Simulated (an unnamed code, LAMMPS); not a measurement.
# Li+ PF6- in ethyl methyl carbonate at 330 K (188 atoms): cheaper and dearer calculations compared, part 2 of 3

One fixed geometry of Li+ PF6- in ethyl methyl carbonate at 330 K (188 atoms) is solved on a ladder of settings. A setting counts as converged where the r.m.s. difference of forces stays under 1 % of the r.m.s. force.

unnamed code; Kohn-Sham DFT, PBE+D3(BJ), PAW (set soft_2), plane waves.

The cell: 48 C, 36 O, 96 H, 1 P, 6 F and 1 Li. The network of contacts between molecules at the start is that of the classical potential that made the cell. The density was typed from a rule of thumb and may lie off the real one at this temperature. Only the Γ point is sampled, in a cell whose shortest periodic width is 13 Å.

So far. Step 4 (Functional r2SCAN+D3(BJ) (500 eV)): Forces differ from the reference by 197 meV/Å r.m.s., 19 % of their size; the pressure by -1.9 GPa and the gap by +0.61 eV. It took 25 s and 11 cycles; the reference's time can't be set against it, since the two runs asked for unlike analyses.

## Step 5: Functional LDA (no dispersion)

LDA has no gradient correction and tends to overbind. Besides, the dispersion term is dropped.

This step: Kohn-Sham DFT, LDA, PAW (set soft_2), plane waves (unnamed code).

Input file input.yaml:

```yaml
crystal:
  lattice:
    - [12.94736, 0.0, 0.0]
    - [0.0, 12.94736, 0.0]
    - [0.0, 0.0, 12.94736]
  atoms:
    [... the 188 atom lines of step 3 ...]
kpoints:
  mp_grid: { grid: [1, 1, 1] }
hamiltonian:
  xc: lda
scf:
  occupations: { method: fixed }
output:
  forces: true
  stress: true
  populations: true
  dos:
    method: { smearing: { sigma: 0.15 } }
    de: 0.1
    projected: { site_lists: { C: [C], F: [F], H: [H], Li: [Li], O: [O] } }
  eigenvalues: true
```

Run with:

```console
$ dft run input.yaml --threads 8 --pin off --max-ram 15872MiB --backend cpu --events-out ev --progress --plain --runs-dir out
```

What it wrote:

```text
[...]
Crystal: 188 atoms, lattice volume = 2170.419 Å³
Basis set: ecut = 420 eV, 42499 PW (Γ)
Bands: 465, of which v1, the nominal top of the filled ones, is band 277 counted from 1 (276 counted from 0)
Symmetry: 1 space group operations
[...]
k-points: 1
[...]
SCF iter   1: F=—  HF=-38826.127573 eV  |F-HF|=—  |Δ(HF+E_count)|=         —  Δρ=1.08e-2  dr2=1.80e0  ethr=1.77e-3  ⟨swp⟩=4.0  Hψ=1802  notcnv=0  defer=185
[...]
SCF iter  10: F=—  HF=-38825.532654 eV  |F-HF|=—  |Δ(HF+E_count)|=   1.72e-6  Δρ=3.95e-6  dr2=3.90e-7  ethr=4.29e-10  ⟨swp⟩=3.0  Hψ=600  notcnv=0  defer=186
SCF iter  11: F=-38825.532655 eV  HF=-38825.532654 eV  |F-HF|=8.27e-8  |Δ(HF+E_count)|=   4.65e-7  Δρ=1.76e-6  dr2=7.41e-8  ethr=1.81e-11  ⟨swp⟩=24.0  Hψ=4167  notcnv=0
SCF 1 converged in 11 iterations: F = -38825.532655 eV  dr2 = 7.41e-8
[...]
SCF converged after 11 iterations
Free energy (F): -38825.532655 eV
[...]
Internal energy: -38825.532655 eV  (E = F + TS)
E sigma→0 (E₀):  -38825.532655 eV
Fermi energy:    -2.122037 eV
[...]
Σ components = -38825.532655   (vs F -38825.532655, Δ=0.00e0)
--- Forces (eV/Å), atoms counted from 1 ---
  atom   1  C     -0.72072212     1.36378139    -1.47082485
  atom   2  C     -0.30817502    -0.87891124    -0.41010498
  atom   3  O     -1.38002986     0.37047006     0.52093178
  atom   4  C      1.86328578    -0.38248569     0.01524430
[...]
atom 188  Li     0.08415329     0.02863600    -0.26142552
  max |Σ_I F_I| component: 1.17e-4 eV/Å
--- Stress (GPa, compression-positive) ---
       -2.264711      -1.590368       0.378698
       -1.590368      -0.881325      -0.557977
        0.378698      -0.557977      -2.054184
  P = ⅓ Tr σ = -1.7334 GPa (-17.334 kbar)
--- Band table (eV) ---
[...]
--- Löwdin populations: 188 sites ---
  site symbol       q [e]
     0      C      4.5137
     1      C      4.0705
     2      O      6.2703
[...]
187     Li      2.2569
  spilling = 0.012372 (of n_electrons = 554.000000)
```

Run time: 11 s. Hardware: 8 threads of Intel Xeon 6975P-C (Granite Rapids), shared host; peak memory 3 GiB.

Keys that differ from the reference: hamiltonian.dispersion removed and hamiltonian.xc = "lda".

Forces differ from the reference by 298 meV/Å r.m.s., 29 % of their size; the pressure by -2.2 GPa and the gap by -0.056 eV.

## Step 6: Own harder PAW set (1050 eV)

Another set of potentials is tried, to see how much of the result hangs on them. Both sets freeze the same number of core electrons. Besides, the cutoff goes from 420 to 1050 eV.

This step: Kohn-Sham DFT, PBE+D3(BJ), PAW (dft set), plane waves (unnamed code).

input.yaml, the sections that differ from step 5:

```yaml
hamiltonian:
  xc: pbe
  dispersion: d3bj
  pseudopotentials: { kind: paw, source: dft }
output:
  forces: true
  stress: true
  populations: intrinsic
  dos:
    method: { smearing: { sigma: 0.1 } }
    de: 0.1
    projected: { site_lists: { C: [C], F: [F], H: [H], Li: [Li], O: [O] } }
  eigenvalues: true
# crystal, kpoints, scf: as in step 5
```

What it wrote:

```text
[...]
Crystal: 188 atoms, lattice volume = 2170.419 Å³
Basis set: ecut = 1050 eV, 167901 PW (Γ), exchange–correlation on 320×320×320 points (8 copies of the dense FFT grid, shifted against one another)
Bands: 465, of which v1, the nominal top of the filled ones, is band 277 counted from 1 (276 counted from 0)
Symmetry: 1 space group operations
[...]
k-points: 1
[...]
SCF iter   1: F=—  HF=-40008.623756 eV  |F-HF|=—  |Δ(HF+E_count)|=         —  Δρ=2.08e-1  dr2=2.59e3  ethr=3.10e-3  ⟨swp⟩=5.0  Hψ=1905  notcnv=0  defer=184
[...]
SCF iter  17: F=—  HF=-39809.375083 eV  |F-HF|=—  |Δ(HF+E_count)|=   5.86e-7  Δρ=3.87e-6  dr2=3.00e-7  ethr=2.63e-10  ⟨swp⟩=3.0  Hψ=562  notcnv=0  defer=186
SCF iter  18: F=-39809.375083 eV  HF=-39809.375083 eV  |F-HF|=5.65e-9  |Δ(HF+E_count)|=   1.10e-7  Δρ=1.14e-6  dr2=2.55e-8  ethr=1.81e-11  ⟨swp⟩=23.0  Hψ=4842  notcnv=0
SCF 1 converged in 18 iterations: F = -39809.375083 eV  dr2 = 2.55e-8
[...]
SCF converged after 18 iterations
Free energy (F): -39809.375083 eV
[...]
Internal energy: -39809.375083 eV  (E = F + TS)
E sigma→0 (E₀):  -39809.375083 eV
Fermi energy:    -1.833200 eV
[...]
Σ components = -39809.375083   (vs F -39809.375083, Δ=0.00e0)
--- Forces (eV/Å), atoms counted from 1 ---
  atom   1  C     -0.69772273     1.30573739    -0.86450087
  atom   2  C      0.01176688    -0.22825044    -0.74249405
  atom   3  O     -0.84222858    -0.09890619     0.19364552
  atom   4  C      1.81017140    -0.26558018     0.07615180
[...]
atom 188  Li     0.12210412     0.03054118    -0.24719100
  max |Σ_I F_I| component: 5.39e-5 eV/Å
--- Stress (GPa, compression-positive) ---
        0.231120      -1.524048       0.451187
       -1.524048       0.846713      -0.507814
        0.451187      -0.507814       0.432601
  P = ⅓ Tr σ = 0.5035 GPa (5.035 kbar)
--- Band table (eV) ---
[...]
--- intrinsic populations: 188 sites ---
  site symbol       q [e]
     0      C      4.5396
     1      C      4.0935
     2      O      6.3465
[...]
187     Li      2.2447
  spilling = 0.000000 (of n_electrons = 554.000000)
```

Run time: 72 s. Hardware: 8 threads; peak memory 12 GiB; 8.9 min of CPU time.

Keys that differ from the reference: hamiltonian.pseudopotentials.kind = "paw" and hamiltonian.pseudopotentials.source = "dft".

Forces differ from the reference by 9.5 meV/Å r.m.s., 0.93 % of their size. It took 72 s and 18 cycles; the reference's time can't be set against it, since the two runs asked for unlike analyses.

## Step 7: Support functions high

With localised support functions most steps grow linearly with size, though the diagonalisation grows faster unless the density matrix is cut; this run measures error and cost at this size.

This step: Kohn-Sham DFT, PBE+D3(BJ), PAW (set soft_2), localised support functions (high) (unnamed code).

input.yaml, the sections that differ from step 6:

```yaml
hamiltonian:
  xc: pbe
  dispersion: d3bj
scf:
  occupations: { method: fixed }
  eigensolver: { kind: { support_functions: { accuracy: high } } }
  max_iter: 150
output:
  forces: true
  stress: true
  populations: true
  dos:
    method: { smearing: { sigma: 0.08 } }
    de: 0.1
    projected: { site_lists: { C: [C], F: [F], H: [H], Li: [Li], O: [O] } }
  eigenvalues: true
# crystal, kpoints: as in step 6
```

What it wrote:

```text
Warning: scf.eigensolver.kind.support_functions: disabling space-group detection — the functions' gradient is summed over unrotated k-points, so no spatial operation reduces the k-mesh or symmetrises the density; time reversal is kept, so that k and −k are solved as one point where they differ and the mesh holds both, and exact exchange and, on two spinor components, a DFT+U term hold to it where the run has them: [...]
Warning: basis.ecutwfc = 795 eV, auto-derived: no grid that the accuracy of the support functions lays serves the files at the lower one that their records recommend; a deck with other species or settings can derive another value
settings of this run that can trade accuracy for cost: scf.eigensolver.kind.support_functions [...]
Engine: dft, x86_64-unknown-linux-gnu
Pseudopotentials: kind: paw
Pseudopotential: C, paw, valence charge 4, recommended cutoff 420 eV (normal), C.paw
Pseudopotential: O, paw, valence charge 6, recommended cutoff 420 eV (normal), O.paw
Pseudopotential: H, paw, valence charge 1, recommended cutoff 420 eV (normal), H.paw
Pseudopotential: P, paw, valence charge 5, recommended cutoff 420 eV (normal), P.paw
Pseudopotential: F, paw, valence charge 7, recommended cutoff 420 eV (normal), F.paw
Pseudopotential: Li, paw, valence charge 3, recommended cutoff 420 eV (normal), Li.paw
[... 5 lines on functional and potentials left out ...]
Error: memory limit exceeded: the `scf loop` phase needs 18.34 GiB against the run's memory maximum of 15.50 GiB; largest carriers: support functions 12.16 GiB, kept support functions 2.26 GiB, density mixer 1.26 GiB, ion tables 0.99 GiB, unmodelled-tail allowance 0.47 GiB; [...]
with nothing else changed it takes a maximum of at least 18.34 GiB, with nothing to spare, and 20.18 GiB leaves up to a tenth: --max-ram 20.18GiB where that set the maximum, else more of the term that did, and with no share typed, where 20.18 GiB is over 0.88 of the host's memory or its container's limit, [...]
```

Elapsed: 3.5 s, on 8 threads; peak memory 1.1 GiB.

The run ended with an error.

The program's message: “Error: memory limit exceeded: the `scf loop` phase needs 18.34 GiB against the run's memory maximum of 15.50 GiB; largest carriers: support functions 12.16 GiB, kept support functions 2.26 GiB, densit …”

The refusal is over memory: the job needs 18.34 GiB where 15.50 GiB were allowed.

## Step 8: Support functions high

After the refusal for memory the run is tried again with basis.xc_grid typed, in the hope of saving memory. Against the reference, the basis becomes support functions and the exchange-correlation grid changes.

input.yaml: that of step 7 with these lines changed.

```diff
@@ -25 +25,3 @@
   eigenvalues: true
+basis:
+  xc_grid: 1
```

What it wrote:

```text
Warning: scf.eigensolver.kind.support_functions: disabling space-group detection — the functions' gradient is summed over unrotated k-points, so no spatial operation reduces the k-mesh or symmetrises the density; time reversal is kept, so that k and −k are solved as one point where they differ and the mesh holds both, and exact exchange and, on two spinor components, a DFT+U term hold to it where the run has them: [...]
Warning: basis.ecutwfc = 795 eV, auto-derived: no grid that the accuracy of the support functions lays serves the files at the lower one that their records recommend; a deck with other species or settings can derive another value
Warning: support functions under the default level of basis.xc_grid: at basis.xc_grid: 1 exchange and correlation are summed on fewer points, where forces can miss the bounds of the functions' level; take no difference of energies between a run at 1 and one at another level, and run at basis.xc_grid: [...]
settings of this run that can trade accuracy for cost: scf.eigensolver.kind.support_functions [...]
Engine: dft, x86_64-unknown-linux-gnu
Pseudopotentials: kind: paw
Pseudopotential: C, paw, valence charge 4, recommended cutoff 420 eV (normal), C.paw
Pseudopotential: O, paw, valence charge 6, recommended cutoff 420 eV (normal), O.paw
Pseudopotential: H, paw, valence charge 1, recommended cutoff 420 eV (normal), H.paw
Pseudopotential: P, paw, valence charge 5, recommended cutoff 420 eV (normal), P.paw
Pseudopotential: F, paw, valence charge 7, recommended cutoff 420 eV (normal), F.paw
Pseudopotential: Li, paw, valence charge 3, recommended cutoff 420 eV (normal), Li.paw
[... 5 lines on functional and potentials left out ...]
Error: memory limit exceeded: the `scf loop` phase needs 18.24 GiB against the run's memory maximum of 15.50 GiB; largest carriers: support functions 12.16 GiB, kept support functions 2.26 GiB, density mixer 1.26 GiB, iteration grids 0.76 GiB, ion tables 0.63 GiB; wavefunction blocks cannot be spilled: a run on support functions holds no wavefunction block
with nothing else changed it takes a maximum of at least 18.25 GiB, with nothing to spare, and 20.07 GiB leaves up to a tenth: --max-ram 20.07GiB where that set the maximum, else more of the term that did, and with no share typed, where 20.07 GiB is over 0.88 of the host's memory or its container's limit, [...]
```

Run time: 3.5 s. Hardware: 8 threads; peak memory 1.1 GiB.

The run ended with an error.

The program's message: “Error: memory limit exceeded: the `scf loop` phase needs 18.24 GiB against the run's memory maximum of 15.50 GiB; largest carriers: support functions 12.16 GiB, kept support functions 2.26 GiB, densit …”

The refusal is over memory: the job needs 18.24 GiB where 15.50 GiB were allowed.

## Step 9: Functional RPBE+D3(BJ)

This functional strengthens the gradient correction of exchange, which tends to weaken binding against PBE. Besides, the parameters of the dispersion term change with the functional.

This step: Kohn-Sham DFT, RPBE+D3(BJ), PAW (set soft_2), plane waves (unnamed code).

input.yaml, the sections that differ from step 8:

```yaml
hamiltonian:
  xc: rpbe
  dispersion: d3bj
scf:
  occupations: { method: fixed }
# crystal, kpoints, output: as in step 8
# basis: removed
```

What it wrote:

```text
[...]
Crystal: 188 atoms, lattice volume = 2170.419 Å³
Basis set: ecut = 420 eV, 42499 PW (Γ), exchange–correlation on 180×180×180 points (8 copies of the dense FFT grid, shifted against one another)
Bands: 465, of which v1, the nominal top of the filled ones, is band 277 counted from 1 (276 counted from 0)
Symmetry: 1 space group operations
[...]
k-points: 1
[...]
SCF iter   1: F=—  HF=-39981.590067 eV  |F-HF|=—  |Δ(HF+E_count)|=         —  Δρ=5.46e-3  dr2=5.90e-1  ethr=1.77e-3  ⟨swp⟩=4.0  Hψ=1802  notcnv=0  defer=185
[...]
SCF iter   9: F=—  HF=-39981.472109 eV  |F-HF|=—  |Δ(HF+E_count)|=   1.47e-6  Δρ=4.43e-6  dr2=3.96e-7  ethr=8.02e-10  ⟨swp⟩=3.0  Hψ=557  notcnv=0  defer=186
SCF iter  10: F=-39981.472109 eV  HF=-39981.472109 eV  |F-HF|=8.68e-8  |Δ(HF+E_count)|=   1.54e-7  Δρ=2.05e-6  dr2=8.42e-8  ethr=1.81e-11  ⟨swp⟩=22.0  Hψ=4333  notcnv=0
SCF 1 converged in 10 iterations: F = -39981.472109 eV  dr2 = 8.42e-8
[...]
SCF converged after 10 iterations
Free energy (F): -39981.472109 eV
[...]
Internal energy: -39981.472109 eV  (E = F + TS)
E sigma→0 (E₀):  -39981.472109 eV
Fermi energy:    -1.691917 eV
[...]
Σ components = -39981.472109   (vs F -39981.472109, Δ=0.00e0)
--- Forces (eV/Å), atoms counted from 1 ---
  atom   1  C     -0.75284587     1.28687649    -0.72105344
  atom   2  C      0.04228170    -0.07096022    -0.84780277
  atom   3  O     -0.65659664    -0.22112591     0.12598638
  atom   4  C      1.79881978    -0.18529017     0.12847691
[...]
atom 188  Li     0.08318048    -0.06462822    -0.17642158
  max |Σ_I F_I| component: 1.28e-4 eV/Å
--- Stress (GPa, compression-positive) ---
        0.810854      -1.542772       0.449085
       -1.542772       1.308105      -0.482021
        0.449085      -0.482020       1.039834
  P = ⅓ Tr σ = 1.0529 GPa (10.529 kbar)
--- Band table (eV) ---
[...]
--- Löwdin populations: 188 sites ---
  site symbol       q [e]
     0      C      4.4659
     1      C      4.0336
     2      O      6.2823
[...]
187     Li      2.2342
  spilling = 0.013605 (of n_electrons = 554.000000)
```

Elapsed: 11 s, on 8 threads; peak memory 3.2 GiB; 75 s of CPU time.

Forces differ from the reference by 90 meV/Å r.m.s., 8.8 % of their size; the pressure by +0.57 GPa and the gap by +0.024 eV.

## Step 10: Support functions medium

With localised support functions most steps grow linearly with size, though the diagonalisation grows faster unless the density matrix is cut; this run measures error and cost at this size. Besides, the program derives a nominal cutoff of 631 eV for this run, against the reference's 420.

This step: Kohn-Sham DFT, PBE+D3(BJ), PAW (set soft_2), localised support functions (medium) (unnamed code).

input.yaml: that of step 9 with these lines changed.

```diff
@@ -10,3 +10,3 @@
 hamiltonian:
-  xc: rpbe
+  xc: pbe
   dispersion: d3bj
@@ -14,2 +14,4 @@
   occupations: { method: fixed }
+  eigensolver: { kind: { support_functions: { accuracy: medium } } }
+  max_iter: 150
 output:
```

What it wrote:

```text
[...]
Crystal: 188 atoms, lattice volume = 2170.419 Å³
Basis set: ecut = 631 eV, 78205 PW (Γ), exchange–correlation on 240×240×240 points (8 copies of the dense FFT grid, shifted against one another)
Bands: 333, of which v1, the nominal top of the filled ones, is band 277 counted from 1 (276 counted from 0)
Symmetry: 1 space group operations
k-points: 1
[...]
SCF iter   1: F=—  HF=-39936.322618 eV  |F-HF|=—  |Δ(HF+E_count)|=         —  Δρ=1.86e-1  dr2=1.91e3  ethr=1.00e-1
[...]
SCF iter  15: F=—  HF=-39809.665786 eV  |F-HF|=—  |Δ(HF+E_count)|=   3.49e-3  Δρ=1.41e-5  dr2=6.27e-6  ethr=4.34e-9  κ⁻¹=8.5e-5(r=7)
SCF iter  16: F=-39809.667138 eV  HF=-39809.667139 eV  |F-HF|=7.98e-7  |Δ(HF+E_count)|=   1.35e-3  Δρ=6.03e-6  dr2=1.53e-6  ethr=1.13e-9
SCF 1 converged in 16 iterations: F = -39809.691022 eV  dr2 = 1.53e-6
[...]
output.dos: on the support functions the solved levels are converged up to 7.319 eV from the Fermi level, so that the curves end at 6.772 eV, below the run's highest bands: a larger scf.n_extra_bands or scf.max_iter (beside forces or a stress its default or more) can extend them
SCF converged after 16 iterations
Stability not checked: this state was not tested for a lower state beside it, because the mixer in use, unlike msr1, does not test its closes by its own steps (another_mixer; see scf.mixing.algorithm and scf.lower_state_search)
Free energy (F): -39809.691022 eV
[...]
Internal energy: -39809.691022 eV  (E = F + TS)
E sigma→0 (E₀):  -39809.691022 eV
Fermi energy:    -1.830475 eV
[...]
Σ components = -39809.691022   (vs F -39809.691022, Δ=0.00e0)
--- Forces (eV/Å), atoms counted from 1 ---
  atom   1  C     -0.69863087     1.31109280    -0.86223203
  atom   2  C      0.00558970    -0.24011910    -0.75327198
  atom   3  O     -0.84450692    -0.08627822     0.20194478
  atom   4  C      1.81441827    -0.27426201     0.06866159
[...]
atom 188  Li     0.12311018     0.03270034    -0.24854711
  max |Σ_I F_I| component: 3.03e-3 eV/Å
--- Stress (GPa, compression-positive) ---
        0.184528      -1.525655       0.448993
       -1.525656       0.806280      -0.506233
        0.448993      -0.506232       0.383534
  P = ⅓ Tr σ = 0.4581 GPa (4.581 kbar)
--- Band table (eV) ---
[...]
--- Löwdin populations: 188 sites ---
  site symbol       q [e]
     0      C      4.4787
     1      C      4.0441
     2      O      6.2789
[...]
187     Li      2.2418
  spilling = 0.013233 (of n_electrons = 554.000000)
[...]
```

Wall time 2 min (8 threads); peak memory 7 GiB.

The program notes that the band table was not solved further than the SCF left it and it switched symmetry off.

Keys that differ from the reference: support_functions.accuracy = "medium" and scf.max_iter = 150.

Forces differ from the reference by 5.6 meV/Å r.m.s., 0.55 % of their size, within a tolerance of 1 %; the energy by -4.4 meV/atom and the pressure by -0.029 GPa. It took 2 min and 16 cycles; the reference's time can't be set against it, since the two runs asked for unlike analyses.

## Step 11: Other settings

Changed here: scf.mixing.algorithm = "anderson", scf.mixing.beta = 0.3, scf.mixing.ndim = 8 and total_charge = 1.

This step: Kohn-Sham DFT, PBE+D3(BJ), PAW (set soft_2), plane waves (unnamed code).

input.yaml: that of step 10 with these lines changed.

```diff
@@ -14,4 +14,3 @@
   occupations: { method: fixed }
-  eigensolver: { kind: { support_functions: { accuracy: medium } } }
-  max_iter: 150
+  mixing: { algorithm: anderson, beta: 0.3, ndim: 8 }
 output:
@@ -25 +24,2 @@
   eigenvalues: true
+total_charge: 1
```

What it wrote:

```text
Error: inconsistent input (scf.occupations.method, magnetization): a σ = 0 step fill (method: fixed, or a smearing width below the step floor) cannot realise an odd electron count (553) without a locked total moment — the per-k integer fill puts the same N_el/2 bands in each spin channel; [...]
```

Run time: 0.04 s. Hardware: 8 threads; peak memory 0.1 GiB.

The run ended with an error.

The program's message: “Error: inconsistent input (scf.occupations.method, magnetization): a σ = 0 step fill (method: fixed, or a smearing width below the step floor) cannot realise an odd electron count (553) without a lock …”

Runs without a result: support functions high (refused); support functions high (refused); scf.mixing.algorithm = "anderson", scf.mixing.beta = 0.3, scf.mixing.ndim = 8 and total_charge = 1 (refused).

(Continued in part 3 of 3.)

[Logs are printed without paths, hosts, clocks, repeated set-up lines and the standing remarks that a program may print on its own settings, such as how far it seeks lower states.]

[Hosts, paths, dates, database ids (printed as entryN), source tags and the programs' standing remarks are cut or masked in the printed files.]
